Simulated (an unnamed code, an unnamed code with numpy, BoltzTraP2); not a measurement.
# Band extrema and thermoelectric coefficients of LiTlCl2 (invented, CuAu-ordered zincblende type), part 4 of 4

How do electrons and holes move in LiTlCl2 (invented, CuAu-ordered zincblende type)? Find the band edges, their curvature and the transport coefficients against doping.

unnamed code; DFT PBEsol, scalar-relativistic, plane waves, PAW.

So far, gap on the ground-state mesh (eV): step 2 (a first look on a coarse mesh) 2.11; step 4 (relaxation) 2.88; step 5 (tight relaxation) 2.88; step 6 (band mesh and path) 2.88; step 7 (effective masses) 2.88.

## (8) Boltzmann transport at constant relaxation time

Boltzmann transport with one relaxation time: doping only moves the chemical potential, and τ drops out of the Seebeck and Hall coefficients.

This step: DFT PBEsol, scalar-relativistic, plane waves, PAW (unnamed code with numpy post-processing).

Numbers from this step:

```
hole density-of-states mass at 300 K     : 1.27 m_e, all valleys
electron density-of-states mass at 300 K : 2.48 m_e, all valleys; rough where light
gap used                                 : 2.878 eV
```

Rigid bands, constant relaxation time; rows that the mesh does not resolve are left out; y agrees with x. Transport, by row, the first 40 of 48 rows:

```csv
T (K),"doping (cm^-3, + holes)",mu - E_VBM (eV),S x (uV/K),S z (uV/K),sigma/tau x (1/(Ω m s)),sigma/tau z (1/(Ω m s)),kappa_e/tau x (W/(m K s)),kappa_e/tau z (W/(m K s)),S² sigma/tau x (W/(m K² s)),S² sigma/tau z (W/(m K² s)),"R_H, B along z (cm³/C)",Lorenz number (1e-8 V²/K²),conductivity mass (m_e),minority/majority carriers,mean S with tau ~ 1/DOS (uV/K)
300,-1.00e21,2.988,-101.5,-142.4,3.11e19,1.86e18,1.94e14,2.29e13,3.20e11,3.77e10,-0.00384,2.14,1.32,2.30e-52,-70.9
300,-3.00e20,2.926,-169.2,-117.8,1.01e19,8.58e17,6.49e13,7.31e12,2.88e11,1.19e10,-0.0143,2.18,1.21,8.30e-51,-94.7
300,-1.00e20,2.886,-244.5,-185.3,3.47e18,3.79e17,2.24e13,2.30e12,2.07e11,1.30e10,-0.0448,2.14,1.16,1.20e-49,-163.9
300,-3.00e19,2.849,-339.9,-281.1,1.05e18,1.27e17,6.73e12,6.73e11,1.21e11,1.00e10,-0.152,2.11,1.14,1.60e-48,-258.3
300,-1.00e19,2.819,-432,-373.6,3.52e17,4.36e16,2.24e12,2.23e11,6.56e10,6.09e9,-0.457,2.1,1.13,1.50e-47,-350.2
300,-3.00e18,2.788,-534.9,-476.6,1.06e17,1.32e16,6.73e11,6.67e10,3.02e10,3.01e9,-1.53,2.1,1.13,1.80e-46,-453
300,-1.00e18,2.759,-629.3,-571,3.52e16,4.43e15,2.24e11,2.22e10,1.39e10,1.44e9,-4.58,2.1,1.13,1.60e-45,-547.3
300,-1.00e17,2.7,-827.6,-769.4,3.52e15,4.44e14,2.24e10,2.22e9,2.41e9,2.63e8,-45.8,2.1,1.13,1.60e-43,-745.6
300,1.00e17,0.152,743.8,759.1,1.63e15,4.28e15,1.16e10,3.40e10,9.00e8,2.46e9,63.6,2.53,1.12,1.60e-43,652.4
300,1.00e18,0.0923,545.8,561.1,1.62e16,4.27e16,1.16e11,3.40e11,4.84e9,1.35e10,6.36,2.53,1.12,1.60e-45,454.3
300,3.00e18,0.0635,452.1,467.5,4.87e16,1.28e17,3.48e11,1.02e12,9.94e9,2.80e10,2.12,2.54,1.12,1.70e-46,360.3
300,1.00e19,0.0309,351.5,367.2,1.61e17,4.26e17,1.16e12,3.39e12,1.99e10,5.74e10,0.636,2.54,1.13,1.50e-47,259
300,3.00e19,-0.0012,265.6,281.9,4.74e17,1.27e18,3.45e12,1.01e13,3.34e10,1.01e11,0.212,2.56,1.14,1.40e-48,170.8
300,1.00e20,-0.0429,187.1,204,1.49e18,4.15e18,1.09e13,3.19e13,5.21e10,1.73e11,0.0636,2.51,1.19,8.50e-50,87.2
300,3.00e20,-0.0903,134.3,147.1,3.99e18,1.20e19,2.82e13,8.35e13,7.20e10,2.60e11,0.0209,2.33,1.27,4.50e-51,42.8
300,1.00e21,-0.1587,87.8,90.8,1.10e19,3.58e19,7.68e13,2.36e14,8.44e10,2.96e11,0.0057,2.25,1.46,9.70e-53,18.8
600,-1.00e21,2.967,-158.3,-224.1,3.02e19,3.12e18,3.17e14,4.49e13,7.57e11,1.57e11,-0.00359,1.78,1.33,2.20e-26,-135.5
600,-3.00e20,2.881,-251.1,-291,9.39e18,9.02e17,9.78e13,1.64e13,5.92e11,7.64e10,-0.0129,1.8,1.29,3.90e-25,-200.9
600,-1.00e20,2.816,-341.1,-367.4,3.17e18,3.11e17,3.31e13,5.81e12,3.69e11,4.19e10,-0.0397,1.8,1.27,4.10e-24,-281.5
600,-3.00e19,2.751,-443,-464.1,9.57e17,9.48e16,1.00e13,1.78e12,1.88e11,2.04e10,-0.134,1.81,1.26,4.80e-23,-380
600,-1.00e19,2.693,-537.1,-556.6,3.20e17,3.18e16,3.34e12,5.95e11,9.22e10,9.85e9,-0.402,1.81,1.26,4.30e-22,-473.2
600,-3.00e18,2.631,-640.6,-659.6,9.59e16,9.56e15,1.00e12,1.79e11,3.94e10,4.16e9,-1.34,1.81,1.26,4.90e-21,-576.4
600,-1.00e18,2.574,-735.2,-754.1,3.20e16,3.19e15,3.35e11,5.97e10,1.73e10,1.81e9,-4.02,1.81,1.26,4.40e-20,-670.9
600,-1.00e17,2.455,-933.6,-952.4,3.20e15,3.19e14,3.35e10,5.97e9,2.79e9,2.89e8,-40.2,1.81,1.26,4.40e-18,-869.3
600,1.00e17,0.3884,900.7,908.8,1.17e15,3.45e15,1.48e10,3.94e10,9.46e8,2.85e9,61.7,1.99,1.46,4.40e-18,778.5
600,1.00e18,0.2693,702.4,710.5,1.17e16,3.45e16,1.48e11,3.94e11,5.75e9,1.74e10,6.17,1.99,1.46,4.40e-20,580.2
600,3.00e18,0.2124,607.9,616,3.50e16,1.04e17,4.44e11,1.18e12,1.29e10,3.93e10,2.06,1.99,1.46,4.90e-21,485.7
600,1.00e19,0.1498,504.9,512.8,1.16e17,3.44e17,1.47e12,3.91e12,2.96e10,9.06e10,0.616,1.98,1.47,4.30e-22,382.8
600,3.00e19,0.0919,412.3,419.8,3.46e17,1.03e18,4.36e12,1.16e13,5.88e10,1.81e11,0.204,1.97,1.47,4.70e-23,290.4
600,1.00e20,0.0262,315,321.1,1.12e18,3.37e18,1.40e13,3.71e13,1.11e11,3.48e11,0.0603,1.93,1.5,4.00e-24,194.2
600,3.00e20,-0.0389,234.6,237.2,3.17e18,9.71e18,3.83e13,1.02e14,1.74e11,5.46e11,0.0192,1.85,1.58,3.80e-25,118.1
600,1.00e21,-0.1219,159.4,154.1,9.17e18,2.87e19,1.05e14,2.77e14,2.33e11,6.83e11,0.00476,1.72,1.8,2.30e-26,57.2
900,-1.00e21,2.936,-192.4,-246.6,2.94e19,3.96e18,4.17e14,5.79e13,1.09e12,2.41e11,-0.00338,1.58,1.35,1.90e-17,-181.7
900,-3.00e20,2.82,-292.2,-345.1,9.00e18,1.11e18,1.24e14,1.87e13,7.68e11,1.32e11,-0.0119,1.56,1.33,2.80e-16,-266.1
900,-1.00e20,2.729,-385.3,-436,3.02e18,3.64e17,4.15e13,6.48e12,4.49e11,6.92e10,-0.0362,1.55,1.32,2.70e-15,-353.6
900,-3.00e19,2.633,-488.5,-538.1,9.09e17,1.09e17,1.25e13,1.97e12,2.17e11,3.15e10,-0.121,1.55,1.32,3.10e-14,-454.7
900,-1.00e19,2.547,-583,-632.3,3.03e17,3.63e16,4.16e12,6.60e11,1.03e11,1.45e10,-0.365,1.55,1.32,2.80e-13,-548.6
900,-3.00e18,2.454,-686.7,-735.8,9.10e16,1.09e16,1.25e12,1.98e11,4.29e10,5.89e9,-1.22,1.55,1.31,3.20e-12,-652
900,-1.00e18,2.368,-781.3,-830.5,3.03e16,3.63e15,4.16e11,6.61e10,1.85e10,2.50e9,-3.65,1.55,1.31,2.90e-11,-746.6
900,-1.00e17,2.19,-979.7,-1029,3.03e15,3.63e14,4.16e10,6.61e9,2.91e9,3.84e8,-36.5,1.55,1.31,2.90e-9,-945
```

Mean of the diagonal. Seebeck coefficient against p-type doping:

```csv
p-type doping (cm^-3),300 K (μV/K),600 K (μV/K),900 K (μV/K)
1.0e17,749,903,975
1.0e18,551,705,776
3.0e18,457,611,682
1.0e19,357,508,578
3.0e19,271,415,484
1.0e20,193,317,382
3.0e20,139,235,292
1.0e21,88.8,158,199
```

The density of states has structure finer than the step of the table below, so its rows give means over 0.2 eV, whole bins alone (the curve runs from -1.5 to 4.36 eV). Peaks (eV: height): -1.30: 8.79, -0.32: 9.09, 3.08: 2.43.

Table of density of states by energy, zero at the valence-band maximum; means over each step:

```csv
energy (eV),density of states (states/eV/cell)
-1.4,5.06
-1.2,2.21
-1.0,0.0300
-0.8,0.287
-0.6,1.14
-0.4,5.29
-0.2,3.11
0.0,0.146
0.2,0
0.4,0
0.6,0
0.8,0
1.0,0
1.2,0
1.4,0
1.6,0
1.8,0
2.0,0
2.2,0
2.4,0
2.6,0
2.8,0.0316
3.0,1.76
3.2,2.12
3.4,1.84
3.6,1.64
3.8,1.41
4.0,1.44
4.2,1.84
```

Settings: bands on 14×14×10 points, 1385 star functions (5 a point), sums on 88×88×50; no shift of the gap.

The thermal density-of-states mass of electrons, 2.5 mₑ, differs from 2.0 mₑ from the curvature and the valley count: higher valleys or non-parabolic bands add states within kT.

## (9) BoltzTraP2

BoltzTraP2 reads the same dense bands, as an independent check.

This step: DFT PBEsol, scalar-relativistic, plane waves, PAW; rigid bands, constant relaxation time (BoltzTraP2 26.3.1).

Command:

```sh
$ btp2 -vv -n 2 interpolate -m 5 -e -0.12 -E 0.12 boltztrap.boltztrap
$ btp2 -vv -n 2 integrate interpolation.bt2 300:1000:300
```

Numbers of over 12 decimals in the logs are rounded to 6 here.

Output:

```text
[... loader messages cut ...]
INFO    │ successfully loaded a VASP calculation
INFO    │ Fermi energy: 0.121676
INFO    │ Number of independent second-order linear response tensors: 2
INFO    │ Nvalence (before BANDANA) = 30.0
INFO    │ BANDANA output
INFO    │ 10 -0.028058 0.00328179 True
INFO    │ 11 -0.016473 0.00625816 True
INFO    │ 12 -0.010932 0.025394 True
INFO    │ 13 -0.00909079 0.025394 True
INFO    │ 14 0.030128 0.068801 True
INFO    │ 15 0.174552 0.230451 True
INFO    │ 16 0.181884 0.287530 True
INFO    │ Nvalence (after BANDANA chops off low and high lying bands) = 10.0
INFO    │ there are 216 irreducible k points in the input
INFO    │ 1080 irreducible k points have been requested
INFO    │ 16 unique rotations
INFO    │ 17280 total k points in the sphere
INFO    │ 1311 irreducible k points have been generated
INFO    │ the interpolation took 0.123 s
INFO    │ about to save the results to <dir>
INFO    │ saving the results took 0.0444 s
INFO    │ successfully loaded a BT2 calculation
INFO    │ Fermi energy: 0.121676
INFO    │ sucessfully loaded interpolation.bt2
INFO    │ rebuilding the bands took 0.229 s
INFO    │ computing the DOS took 0.112 s
INFO    │ smoothing the DOS took 0.000464 s
INFO    │ Temperatures: [300. 600. 900.]
INFO    │ Fermi level from DFT: 0.121676
INFO    │ Refined Fermi level: 0.121615
INFO    │ Intrinsic chemical potential for each T: [0.12161508 0.12161508 0.12161508]
INFO    │ Chemical potentials: [-1.77743740e-03 -1.30285080e-03 -8.28264210e-04 -3.53677617e-04
INFO    │  ...
INFO    │ computing the FD moments took 0.109 s
INFO    │ trace output file: interpolation.trace
INFO    │ conductivity/seebeck output file: interpolation.condtens
INFO    │ Hall coefficient output file: interpolation.halltens
INFO    │ JSON output file: interpolation.btj
```

Wall time 3.1 s (2 threads of Intel Xeon 6975P-C (Granite Rapids), shared host); peak memory 0.61 GiB; 3.3 s of CPU time.

Resolved: 1.6 or more steps of the interpolation mesh to the thermal or Fermi wavevector, and some 400 points in the thermal shell; interpolated between the rows of .condtens and .halltens to the stated doping; y agrees with x. Transport, by row:

```csv
T (K),"doping (cm^-3, + holes)",mu - E_VBM (eV),S x (uV/K),S z (uV/K),sigma/tau x (1/(Ω m s)),sigma/tau z (1/(Ω m s)),kappa_e/tau x (W/(m K s)),kappa_e/tau z (W/(m K s)),"R_H xyz, B along z (cm³/C)",resolved by the mesh
300,-1.00e21,2.988,-101.1,-142.3,3.07e19,1.84e18,1.99e14,2.29e13,-0.00388,yes
300,-3.00e20,2.926,-169,-116.7,9.96e18,8.54e17,6.48e13,7.21e12,-0.0144,no
300,-1.00e20,2.885,-241.9,-185.5,3.44e18,3.75e17,2.27e13,2.24e12,-0.045,yes
300,-3.00e19,2.849,-336.6,-281.6,1.05e18,1.25e17,6.83e12,6.59e11,-0.152,yes
300,-1.00e19,2.818,-428.4,-373.9,3.50e17,4.29e16,2.28e12,2.18e11,-0.46,yes
300,-1.00e18,2.758,-625.5,-571.2,3.51e16,4.35e15,2.27e11,2.17e10,-4.61,yes
300,1.00e18,0.0927,545.3,558.3,1.61e16,4.36e16,1.17e11,3.49e11,6.42,yes
300,1.00e19,0.0313,351.8,364.7,1.59e17,4.34e17,1.16e12,3.48e12,0.643,yes
300,3.00e19,-0.001,266.7,280.2,4.69e17,1.29e18,3.42e12,1.03e13,0.214,yes
300,1.00e20,-0.0427,187.8,203.4,1.48e18,4.20e18,1.08e13,3.24e13,0.0639,no
300,3.00e20,-0.0901,134.7,147.6,3.97e18,1.21e19,2.81e13,8.35e13,0.021,yes
300,1.00e21,-0.1584,88.2,89.8,1.09e19,3.59e19,7.67e13,2.37e14,0.00571,yes
600,-1.00e21,2.967,-158.7,-224.4,3.02e19,3.11e18,3.17e14,4.49e13,-0.00359,yes
600,-3.00e20,2.88,-251.1,-290.8,9.35e18,8.97e17,9.83e13,1.64e13,-0.0129,yes
600,-1.00e20,2.816,-340.8,-367,3.16e18,3.08e17,3.34e13,5.81e12,-0.0398,yes
600,-3.00e19,2.751,-442.5,-463.6,9.53e17,9.42e16,1.01e13,1.78e12,-0.134,yes
600,-1.00e19,2.693,-536.5,-556.1,3.18e17,3.16e16,3.37e12,5.95e11,-0.403,yes
600,-1.00e18,2.574,-734.6,-753.5,3.18e16,3.17e15,3.36e11,5.94e10,-4.03,yes
600,1.00e18,0.2697,702.7,709.2,1.16e16,3.48e16,1.47e11,3.97e11,6.19,yes
600,1.00e19,0.1501,505.3,511.6,1.16e17,3.48e17,1.47e12,3.95e12,0.617,yes
600,3.00e19,0.0922,412.7,418.6,3.44e17,1.04e18,4.35e12,1.17e13,0.205,yes
600,1.00e20,0.0265,315.5,320.1,1.12e18,3.40e18,1.39e13,3.74e13,0.0604,yes
600,3.00e20,-0.0386,234.9,236.3,3.16e18,9.77e18,3.82e13,1.02e14,0.0192,yes
600,1.00e21,-0.1217,159.6,153.3,9.15e18,2.88e19,1.04e14,2.79e14,0.00475,yes
900,-1.00e21,2.936,-192.5,-246.9,2.93e19,3.95e18,4.17e14,5.78e13,-0.00338,yes
900,-3.00e20,2.82,-292.2,-345.3,8.98e18,1.10e18,1.25e14,1.87e13,-0.0119,yes
900,-1.00e20,2.728,-385.3,-436.1,3.02e18,3.63e17,4.16e13,6.48e12,-0.0362,yes
900,-3.00e19,2.633,-488.4,-538.2,9.07e17,1.08e17,1.25e13,1.97e12,-0.122,yes
900,-1.00e19,2.547,-582.9,-632.4,3.03e17,3.61e16,4.17e12,6.60e11,-0.365,yes
900,-1.00e18,2.368,-781.2,-830.5,3.03e16,3.61e15,4.14e11,6.60e10,-3.66,yes
900,1.00e18,0.4856,778.1,772.2,8.73e15,2.62e16,1.18e11,2.92e11,4.8,yes
900,1.00e19,0.3068,580,574,8.72e16,2.62e17,1.18e12,2.91e12,0.478,yes
900,3.00e19,0.2211,485.9,479.8,2.60e17,7.82e17,3.50e12,8.67e12,0.158,yes
900,1.00e20,0.126,384.1,377.4,8.58e17,2.58e18,1.14e13,2.83e13,0.0462,yes
900,3.00e20,0.0362,294.3,286.2,2.49e18,7.50e18,3.25e13,8.05e13,0.0142,yes
900,1.00e21,-0.071,202.4,190.7,7.58e18,2.27e19,9.39e13,2.33e14,0.00309,yes
```

Where its mesh resolves the carriers it lies within 3 µV/K of the own sums, in the mean over directions.

## (10) What came out

```yaml
gap: 2.878 eV, indirect
valence_band_maximum: A
conduction_band_minimum: R
electron_masses_m: 0.486, 1.33, 3.25
electron_valleys: 2
hole_masses_m: 0.594, 1.46, 1.46
seebeck_coefficient_at_300_k_n_type_1e19_cm_minus3_x_y_z: -432, -432, -374 µV/K
seebeck_coefficient_at_300_k_p_type_1e19_cm_minus3_x_y_z: 352, 352, 367 µV/K
```

LiTlCl2 (invented, CuAu-ordered zincblende type) has an indirect gap of 2.88 eV at this level, from A to R, with conductivity masses of 0.96 mₑ (from the curvature) for electrons and 0.98 mₑ for holes. The conduction valley is strongly anisotropic: its heaviest mass is 6.7 times its lightest. At 1e20 cm⁻³ and 300 K the power factor over τ is larger for electrons, by a factor of 1.5; equal relaxation times are assumed, which favours heavy bands. BoltzTraP2 and the finer own interpolation differ by 0 µV/K in the median over 34 shared points, 2 at most. Between 1e17 and 1e18 cm⁻³ the Seebeck coefficient of holes falls by 198 µV/K, the (k/e) ln 10 = 198 µV/K a decade of a non-degenerate gas. At 300 K and 1e18 cm⁻³ the holes give a Lorenz number of 2.53e-8 V²/K², against 1.86e-8 for one parabolic band: non-parabolic or further bands raise it, and so does an edge that the interpolation resolves poorly, so the value is rough. Semilocal functionals usually give gaps that are too small, and light masses that are too light along with them. Spin–orbit coupling is left out, which can shift and split bands of the heavier elements. The structure was built on a prototype and is not known to exist; its stability against other structures was not tested.

[Launcher and loader lines and one remark on files are left out of these logs.]

[Logs are printed without paths, hosts, clocks, repeated set-up lines and the standing remarks that a program may print on its own settings, such as how far it seeks lower states.]

[Hosts, paths, dates, database ids (printed as entryN), source tags and the programs' standing remarks are cut or masked in the printed files.]
